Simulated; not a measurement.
# The MXene Ti3N2 with O ends: bands and core levels, part 3 of 4

What would XPS and angle-resolved spectra of the MXene Ti3N2 with O ends look like?

DFT, PBE, plane-wave PAW, default files, scalar-relativistic (the session's first sound run).

So far, work function, upper face (eV): step 2 (relaxation) 5.50.

In doubt: the core-hole state may not be the lowest (step 4), which bears on core levels.

### Step 3. Layer-resolved bands, DOS and potential (continued)

Sums over each group's atoms; left-over states aren't shared out by site. Site centres, by row:

```csv
group,element,shell,occupied states,centre of occupied part (eV),centre up to the window's top (eV)
layer 1,O,2s,1.739,-18.32,-18.21
layer 1,O,2p,4.759,-4.78,-4.461
layer 2,Ti,4s,0.4399,-12.58,-11.95
layer 2,Ti,3d,2.498,-5.911,-1.833
layer 3,N,2s,1.529,-14.92,-14.71
layer 3,N,2p,4.121,-5.037,-4.589
inner group,Ti,4s,0.4616,-11.48,-10.92
inner group,Ti,3d,2.765,-4.645,-2.228
inner group,N,2s,1.529,-14.92,-14.71
inner group,N,2p,4.121,-5.037,-4.589
other layers,Ti,4s,0.4399,-12.58,-11.95
other layers,Ti,3d,2.498,-5.911,-1.833
other layers,O,2s,1.739,-18.32,-18.21
other layers,O,2p,4.759,-4.78,-4.461
```

The spectra weight each projected shell by its atomic cross section (Dirac–Hartree–Slater) and angular factor, for linear light with the analyser at 0° from the polarisation. Broadening, on top of any smearing of the DOS itself: a Gaussian of 0.45 eV and a Lorentzian of 0.1 eV plus 0.08 times the binding energy (full widths), Fermi edge at 77 K. Each atom is damped by exp[−depth/(λ cos θ)], θ = 0° from the normal, λ from the universal curve. Curves are cut 10 eV under the photon energy, above any shell that the free atom's threshold puts out of reach, or at the lower edge of the window: 11.2 eV at 21.2 eV, 21.2 eV at 60 eV, 21.2 eV at 1486.7 eV, 21.2 eV at 2984.3 eV and 21.2 eV at 8047.8 eV. A star in tables and legends marks shells that hold the states left over by the projection (0.6 % of the filled ones), a stand-in for orbitals that the files don't project on. Dipole terms alone, which is rough above 3 keV; no background, satellites or final-state effects.

Share of each shell in the spectrum's area (%), by photon energy:

```csv
shell,21.2 eV,60 eV,1486.7 eV,2984.3 eV,8047.8 eV
O 2s,0.0,8.0,52.8,56.7,56.5
O 2p,39.8,39.9,5.0,2.4,0.7
Ti 4s,0.1,0.3,4.9,8.1,14.1
Ti 3d,16.9,26.8,6.7,2.6,0.6
N 2s,0.0,5.8,28.4,29.1,27.6
N 2p,43.2,19.2,1.8,0.8,0.2
```

Cross sections used, in Mb an electron:

```csv
shell,21.2 eV,60 eV,1486.7 eV,2984.3 eV,8047.8 eV
O 2s,-,0.41,9.4e-4,1.4e-4,7.3e-6
O 2p,2.7,0.89,6.3e-5,4.7e-6,9.4e-8
Ti 4s,0.081,0.043,2.3e-4,5.1e-5,4.7e-6
Ti 3d,2.5,1.2,9.2e-5,5.6e-6,7.8e-8
N 2s,-,0.42,5.8e-4,8.1e-5,4.1e-6
N 2p,3.1,0.61,2.8e-5,1.9e-6,3.6e-8
```

Regions along c: top from 12.3 to 18.3 Å, middle from 9.4 to 12.3 Å. The top region's edge passes close to a layer, so the weights are only a guide.

States with weight above 0.08 nearest the zero at K of the zone, within the window kept, -7.7 to 1.9 eV (levels that the program groups as degenerate share a row):

```csv
E (eV),"weight, total","weight, top","weight, middle",spin
-3.89,1.00,0.43,0.13,down
-3.89,1.00,0.43,0.13,up
0.51,2.00,0.69,0.61,down
0.51,2.00,0.69,0.61,up
0.89,2.00,0.92,0.17,down
0.89,2.00,0.92,0.17,up
1.17,1.00,0.13,0.73,down
1.17,1.00,0.13,0.73,up
1.83,1.00,0.45,0.10,down
1.83,1.00,0.45,0.10,up
```

States with weight above 0.08 nearest the zero at Γ of the zone, within the window kept, -7.7 to 1.9 eV (levels that the program groups as degenerate share a row):

```csv
E (eV),"weight, total","weight, top","weight, middle",spin
-0.27,2.00,0.57,0.85,down
-0.27,2.00,0.57,0.85,up
0.14,1.00,0.23,0.55,down
0.14,1.00,0.23,0.55,up
0.30,2.00,0.97,0.05,down
0.30,2.00,0.97,0.05,up
1.19,2.00,0.43,1.13,down
1.19,2.00,0.43,1.13,up
1.21,1.00,0.41,0.19,down
1.21,1.00,0.41,0.19,up
```

The largest force component on a free atom is 0.018 eV/Å, so the atoms are at rest for these settings too. The starting moments died away, so the state found is non-magnetic. At the Fermi level the DOS is 2.32 states/eV a cell, and on the broadened curves Ti 3d holds 82 % of the total there.

### Step 4. Core holes

System of this step: Ti3N2O2. The cell holds 28 atoms: 8 O, 12 Ti and 8 N. Its edges and angles: a = 6.012 Å, b = 6.012 Å, c = 21.700 Å, α = 90.0°, β = 90.0°, γ = 120.0°. It derives from Ti3N2. How the cell was made: MXene sheet; termination: O; lattice typed at the start. Regions: L1, 4 atoms (4 O); L2, 4 atoms (4 Ti); L3, 4 atoms (4 N); in, 8 atoms (4 Ti and 4 N); rest, 8 atoms (4 Ti and 4 O). Vacuum lies along c.

XPS shifts tell sites apart. Each chosen atom gets a core hole in a self-consistent pass of its own, in a cell repeated 2×2×1 to part the hole from its images.

File input.yaml:

```yaml
crystal:
  lattice:
    - [6.0116536496, 0.0, 0.0]
    - [-3.0058268248, 5.2062447793, 0.0]
    - [0.0, 0.0, 21.7]
  atoms:
    - { symbol: O, position: [0.3333333333, 0.1666666667, 0.6570049917] }
    - { symbol: O, position: [0.3333333333, 0.6666666667, 0.6570049917] }
    - { symbol: O, position: [0.8333333333, 0.1666666667, 0.6570049917] }
    - { symbol: O, position: [0.8333333333, 0.6666666667, 0.6570049917] }
    - { symbol: Ti, position: [0.1666666667, 0.3333333333, 0.6140337311], spin: -0.6 }
    - { symbol: Ti, position: [0.1666666667, 0.8333333333, 0.6140337311], spin: -0.6 }
    - { symbol: Ti, position: [0.6666666667, 0.3333333333, 0.6140337311], spin: -0.6 }
    - { symbol: Ti, position: [0.6666666667, 0.8333333333, 0.6140337311], spin: -0.6 }
    - { symbol: "N", position: [0.0, 0.0, 0.557170222] }
    - { symbol: "N", position: [0.0, 0.5, 0.557170222] }
    - { symbol: "N", position: [0.5, 0.0, 0.557170222] }
    - { symbol: "N", position: [0.5, 0.5, 0.557170222] }
    - { symbol: Ti, position: [0.3333333333, 0.1666666667, 0.5], spin: -0.6 }
    - { symbol: Ti, position: [0.3333333333, 0.6666666667, 0.5], spin: -0.6 }
    - { symbol: Ti, position: [0.8333333333, 0.1666666667, 0.5], spin: -0.6 }
    - { symbol: Ti, position: [0.8333333333, 0.6666666667, 0.5], spin: -0.6 }
    - { symbol: "N", position: [0.1666666667, 0.3333333333, 0.442829778] }
    - { symbol: "N", position: [0.1666666667, 0.8333333333, 0.442829778] }
    - { symbol: "N", position: [0.6666666667, 0.3333333333, 0.442829778] }
    - { symbol: "N", position: [0.6666666667, 0.8333333333, 0.442829778] }
    - { symbol: Ti, position: [0.0, 0.0, 0.3859662689], spin: -0.6 }
    - { symbol: Ti, position: [0.0, 0.5, 0.3859662689], spin: -0.6 }
    - { symbol: Ti, position: [0.5, 0.0, 0.3859662689], spin: -0.6 }
    - { symbol: Ti, position: [0.5, 0.5, 0.3859662689], spin: -0.6 }
    - { symbol: O, position: [0.3333333333, 0.1666666667, 0.3429950083] }
    - { symbol: O, position: [0.3333333333, 0.6666666667, 0.3429950083] }
    - { symbol: O, position: [0.8333333333, 0.1666666667, 0.3429950083] }
    - { symbol: O, position: [0.8333333333, 0.6666666667, 0.3429950083] }
magnetization:
  spin_polarized: true
kpoints:
  mp_grid: { grid: [6, 6, 1] }
scf:
  occupations: { method: fermi_dirac, width: 0.05 }
  n_extra_bands: 8
hamiltonian:
  xc: pbe
  pseudopotentials: { kind: paw }
output:
  forces: true
  write_potential: true
  volumetric_format: []
  core_levels:
    shells: { Ti: "2p", "N": "1s", O: "1s" }
    counted_from: fermi_level
```

The run is started by

```
> dft run input.yaml --threads 4 --pin off --max-ram 12288MiB --backend cpu --events-out ev --progress --plain --runs-dir out
```

Numbers of over 12 decimals in the logs are rounded to 6 here.

What it wrote:

```text
Warning: the band count 124 (scf.n_extra_bands) hosts the net moment |M| = 7.2000 μB (N_el = 232) but caps the reachable moment at 2·n_bands − N_el = 16.0000 μB, below the 148 bands that the automatic rule leaves for it — a moment growing past the seed, or the majority channel's smearing tail, pins there with fewer empty majority states than that count leaves; raise or omit scf.n_extra_bands unless the cap is intended
[...]
Crystal: 28 atoms, lattice volume = 679.170 Å³
Basis set: ecut = 420 eV, 13207 PW (Γ), exchange–correlation on 90×90×300 points (8 copies of the dense FFT grid, shifted against one another)
Bands: 124, of which v1, the nominal top of the filled ones, is band 116 counted from 1 (115 counted from 0)
Symmetry: 48 space group operations
[...]
k-points: 7 of 36
[...]
Starting moments: Σ|m| = 7.2 μB on 12 of 28 sites
[...]
SCF iter   1: F=—  HF=-37685.528480 eV  |F-HF|=—  |Δ(HF+E_count)|=         —  Δρ=7.90e-2 (↑6.24e-2 ↓7.90e-2)  dr2=1.51e2  dr2_m=2.18e0  M=-1.333 μB ∫|m|=1.730 μB  β_m=0.30  ethr=3.10e-3  ⟨swp⟩=7.9  Hψ=8327  notcnv=0
[...]
SCF iter   7: F=—  HF=-37649.829142 eV  |F-HF|=—  |Δ(HF+E_count)|=   1.91e-2  Δρ=3.71e-3 (↑3.71e-3 ↓3.02e-3)  dr2=1.06e-2  dr2_m=6.92e-2  M=-0.532 μB ∫|m|=0.811 μB  β_m=0.30  ethr=1.21e-5  ⟨swp⟩=2.9  Hψ=3390  notcnv=0
[...]
spin-set hold released at iteration 7 (site moments contracting): the magnetisation degrees of freedom join the quasi-Newton model from the next iteration; the mixer history was flushed
SCF iter   8: F=—  HF=-37649.839359 eV  |F-HF|=—  |Δ(HF+E_count)|=   1.02e-2  Δρ=2.83e-3 (↑2.83e-3 ↓2.48e-3)  dr2=2.54e-3  dr2_m=4.35e-2  M=-0.445 μB ∫|m|=0.682 μB  β_m=0.64  ethr=4.55e-6  ⟨swp⟩=1.6  Hψ=2174  notcnv=0
[...]
SCF iter  16: F=-37649.861740 eV  HF=-37649.861740 eV  |F-HF|=1.60e-10  |Δ(HF+E_count)|=   3.16e-9  Δρ=2.58e-7 (↑2.58e-7 ↓1.21e-7)  dr2=4.09e-10  dr2_m=1.65e-10  M=0.000 μB ∫|m|=0.000 μB  ethr=1.00e-12  ⟨swp⟩=6.8  Hψ=11622  notcnv=0
SCF 1 converged in 16 iterations: F = -37649.861740 eV  dr2 = 4.09e-10
[...]
── core hole 1/4: 1s of O 0 ──
── 1s of O 0: 529.113 eV over the cell without the hole, in 13 iterations ──
── core hole 2/4: 2p of Ti 4 ──
── 2p of Ti 4: 455.093 eV over the cell without the hole, in 16 iterations ──
── core hole 3/4: 1s of N 8 ──
── 1s of N 8: 396.516 eV over the cell without the hole, in 12 iterations ──
── core hole 4/4: 2p of Ti 12 ──
── 2p of Ti 12: 454.601 eV over the cell without the hole, in 14 iterations ──
SCF converged after 16 iterations
Magnetization: 0.0000 μB (116.0000 up, 116.0000 down)
Absolute magnetization: 0.0001 μB (∫|ρ↑−ρ↓|, with the PAW one-centre terms)
[...]
Per-site moments (μB) at R_I (Å): [(-7.470809579386683e-7, 0.812654), (-7.470809579994849e-7, 0.812654), (-7.470809579401179e-7, 0.812654), (-7.470809579728365e-7, 0.812654), (2.167856426388187e-6, 0.812654), (2.167856426365062e-6, 0.812654), (2.1678564263380773e-6, 0.812654), (2.167856426307986e-6, 0.812654), (-5.31028101109768e-7, 0.878370), (-5.310281011804669e-7, 0.878370), (-5.310281010977467e-7, 0.878370), (-5. [...]
Free energy (F): -37649.861740 eV
[...]
Internal energy: -37649.777875 eV  (E = F + TS)
E sigma→0 (E₀):  -37649.819808 eV
Entropy (-TS):   -0.083865 eV (-2.995 meV/atom)
Fermi energy:    2.671634 eV
[...]
--- Forces (eV/Å), atoms counted from 1 ---
  atom   1  O      0.00000000    -0.00000000    -0.00258231
  atom   2  O      0.00000000    -0.00000000    -0.00258231
  atom   3  O      0.00000000    -0.00000000    -0.00258231
  atom   4  O      0.00000000    -0.00000000    -0.00258231
  atom   5  Ti     0.00000000     0.00000000     0.00674436
  atom   6  Ti    -0.00000000     0.00000000     0.00674436
  atom   7  Ti     0.00000000     0.00000000     0.00674436
  atom   8  Ti     0.00000000     0.00000000     0.00674436
  atom   9  N     -0.00000000    -0.00000000     0.00266780
  atom  10  N     -0.00000000    -0.00000000     0.00266780
  atom  11  N     -0.00000000    -0.00000000     0.00266780
  atom  12  N     -0.00000000    -0.00000000     0.00266780
  atom  13  Ti     0.00000000     0.00000000    -0.00000000
  atom  14  Ti     0.00000000     0.00000000    -0.00000000
  atom  15  Ti     0.00000000     0.00000000    -0.00000000
  atom  16  Ti     0.00000000     0.00000000    -0.00000000
  atom  17  N      0.00000000     0.00000000    -0.00266780
  atom  18  N      0.00000000     0.00000000    -0.00266780
  atom  19  N      0.00000000     0.00000000    -0.00266780
  atom  20  N     -0.00000000     0.00000000    -0.00266780
  atom  21  Ti    -0.00000000    -0.00000000    -0.00674436
  atom  22  Ti    -0.00000000    -0.00000000    -0.00674436
  atom  23  Ti    -0.00000000    -0.00000000    -0.00674436
  atom  24  Ti     0.00000000    -0.00000000    -0.00674436
  atom  25  O     -0.00000000     0.00000000     0.00258231
  atom  26  O     -0.00000000     0.00000000     0.00258231
  atom  27  O      0.00000000     0.00000000     0.00258231
  atom  28  O     -0.00000000     0.00000000     0.00258231
  max |Σ_I F_I| component: 4.63e-18 eV/Å
--- Band table (eV; the first three rows and the last of 14) ---
  k-point 0 ↑: bands = [... 112 lower, 1.3500, 1.3500, 1.3500, 2.3765, 2.3765, 2.7774, 2.8301, 2.8301, ... 4 higher]
  k-point 1 ↑: bands = [... 112 lower, 1.3886, 1.6332, 1.6332, 2.3554, 2.6288, 2.7888, 2.8657, 2.9361, ... 4 higher]
  k-point 2 ↑: bands = [... 112 lower, 1.5159, 2.0601, 2.2071, 2.2071, 2.8895, 2.9393, 2.9934, 3.1332, ... 4 higher]
  k-point 6 ↓: bands = [... 112 lower, 2.3793, 2.3793, 2.3793, 2.6163, 2.6163, 2.6163, 3.1505, 3.1505, ... 4 higher]
--- Core levels from the Fermi level (as output.core_levels.counted_from types it; a hole's nearest image at 6.0 Å) ---
  atom         alike  shell      binding/eV   shift/eV difference/eV images/eV   SCF
  O 0              8     1s         529.113     +0.000       529.113         –    13
  Ti 4             8     2p         455.093     +0.000       455.093         –    16
  N 8              8     1s         396.516     +0.000       396.516         –    12
  Ti 12            4     2p         454.601     -0.492       454.601         –    14
  the dataset of O with a 1s hole: scattering error 0.001 eV (0.001 eV in the local channel); free atom: scalar-relativistic, large and small components
  the dataset of Ti with a 2p hole: scattering error 0.003 eV; free atom: scalar-relativistic, large and small components
  the two lines of Ti's 2p: 2p1/2 +3.743 eV and 2p3/2 -1.871 eV off its levels, 1 : 2 in strength
  the dataset of N with a 1s hole: scattering error 0.002 eV (0.002 eV in the local channel); free atom: scalar-relativistic, large and small components
  O 0 1s: seeded_moment_not_kept
  N 8 1s: seeded_moment_not_kept
```

It took 4.8 min on 4 threads of Arm Neoverse V1, shared host; peak memory 2.9 GiB.

Numbers from this step:

```yaml
free_energy: -37649.8617 eV
energy_at_zero_smearing: -37649.8198 eV
smearing_term_ts: 0.08386 eV
fermi_energy: 2.672 eV
symmetry_operations: 48
work_function_upper_face: 5.500 eV
work_function_lower_face: 5.500 eV
```

Each level is the free energy with the hole less that without it. The electron goes to the Fermi level, so the difference is a binding energy from E_F. The hole's nearest image is 6.0 Å away.

```csv
atom,region,shell,level (eV),shift (eV),"potential at nucleus, shift (V)",j lines (eV),doubts
O1,layer 1,1s,529.11,-,+0.00,-,seeded moment not kept
Ti5,layer 2,2p,455.09,+0.49,+0.56,458.84 / 453.22,-
N9,layer 3,1s,396.52,-,+0.00,-,seeded moment not kept
Ti13,inner group,2p,454.60,+0.00,+0.00,458.34 / 452.73,-
```

Levels of p, d and f shells are means over their two j lines, weighted by degeneracy; the splitting comes from the atom's own solve. Shifts count from the last listed atom of each element. A higher potential at the nucleus binds core electrons more tightly, so that column is a rough initial-state shift.

The Ti 2p lines of the listed atoms alone (other atoms of the cell aren't counted), as Gaussians 0.8 eV wide, no depth weighting. Table of intensity by Ti 2p level; read off at these points:

```csv
Ti 2p level (eV),intensity (%)
451.250,0.00511
451.500,0.0942
451.750,1.04
452.000,6.62
452.250,25.2
452.500,58.6
452.750,89.7
453.000,99.8
453.250,84.9
453.500,51.4
453.750,20.1
454.000,4.80
454.250,0.675
454.500,0.0555
454.750,0.00269
455.000,0
455.250,0
455.500,0
455.750,0
456.000,0
456.250,0
456.500,0
456.750,5.5e-4
457.000,0.0134
457.250,0.184
457.500,1.52
457.750,7.28
458.000,21.1
458.250,38.6
458.500,49.2
458.583,50.0
458.750,47.3
459.000,33.9
459.250,16.4
459.500,4.91
459.750,0.885
460.000,0.0928
460.250,0.00574
```

The starting moments have collapsed: the run ends non-magnetic.

(Part 3 of 4 ends here.)

[Logs are printed without paths, hosts, clocks, repeated set-up lines and the standing remarks that a program may print on its own settings, such as how far it seeks lower states.]

[Hosts, paths, dates, database ids (printed as entryN), source tags and the programs' standing remarks are cut or masked in the printed files.]

[Maps of the electrostatic potential energy from the program leave out the sawtooth potential of an applied field or a dipole correction, so their vacuum need not be flat; work functions include it.]
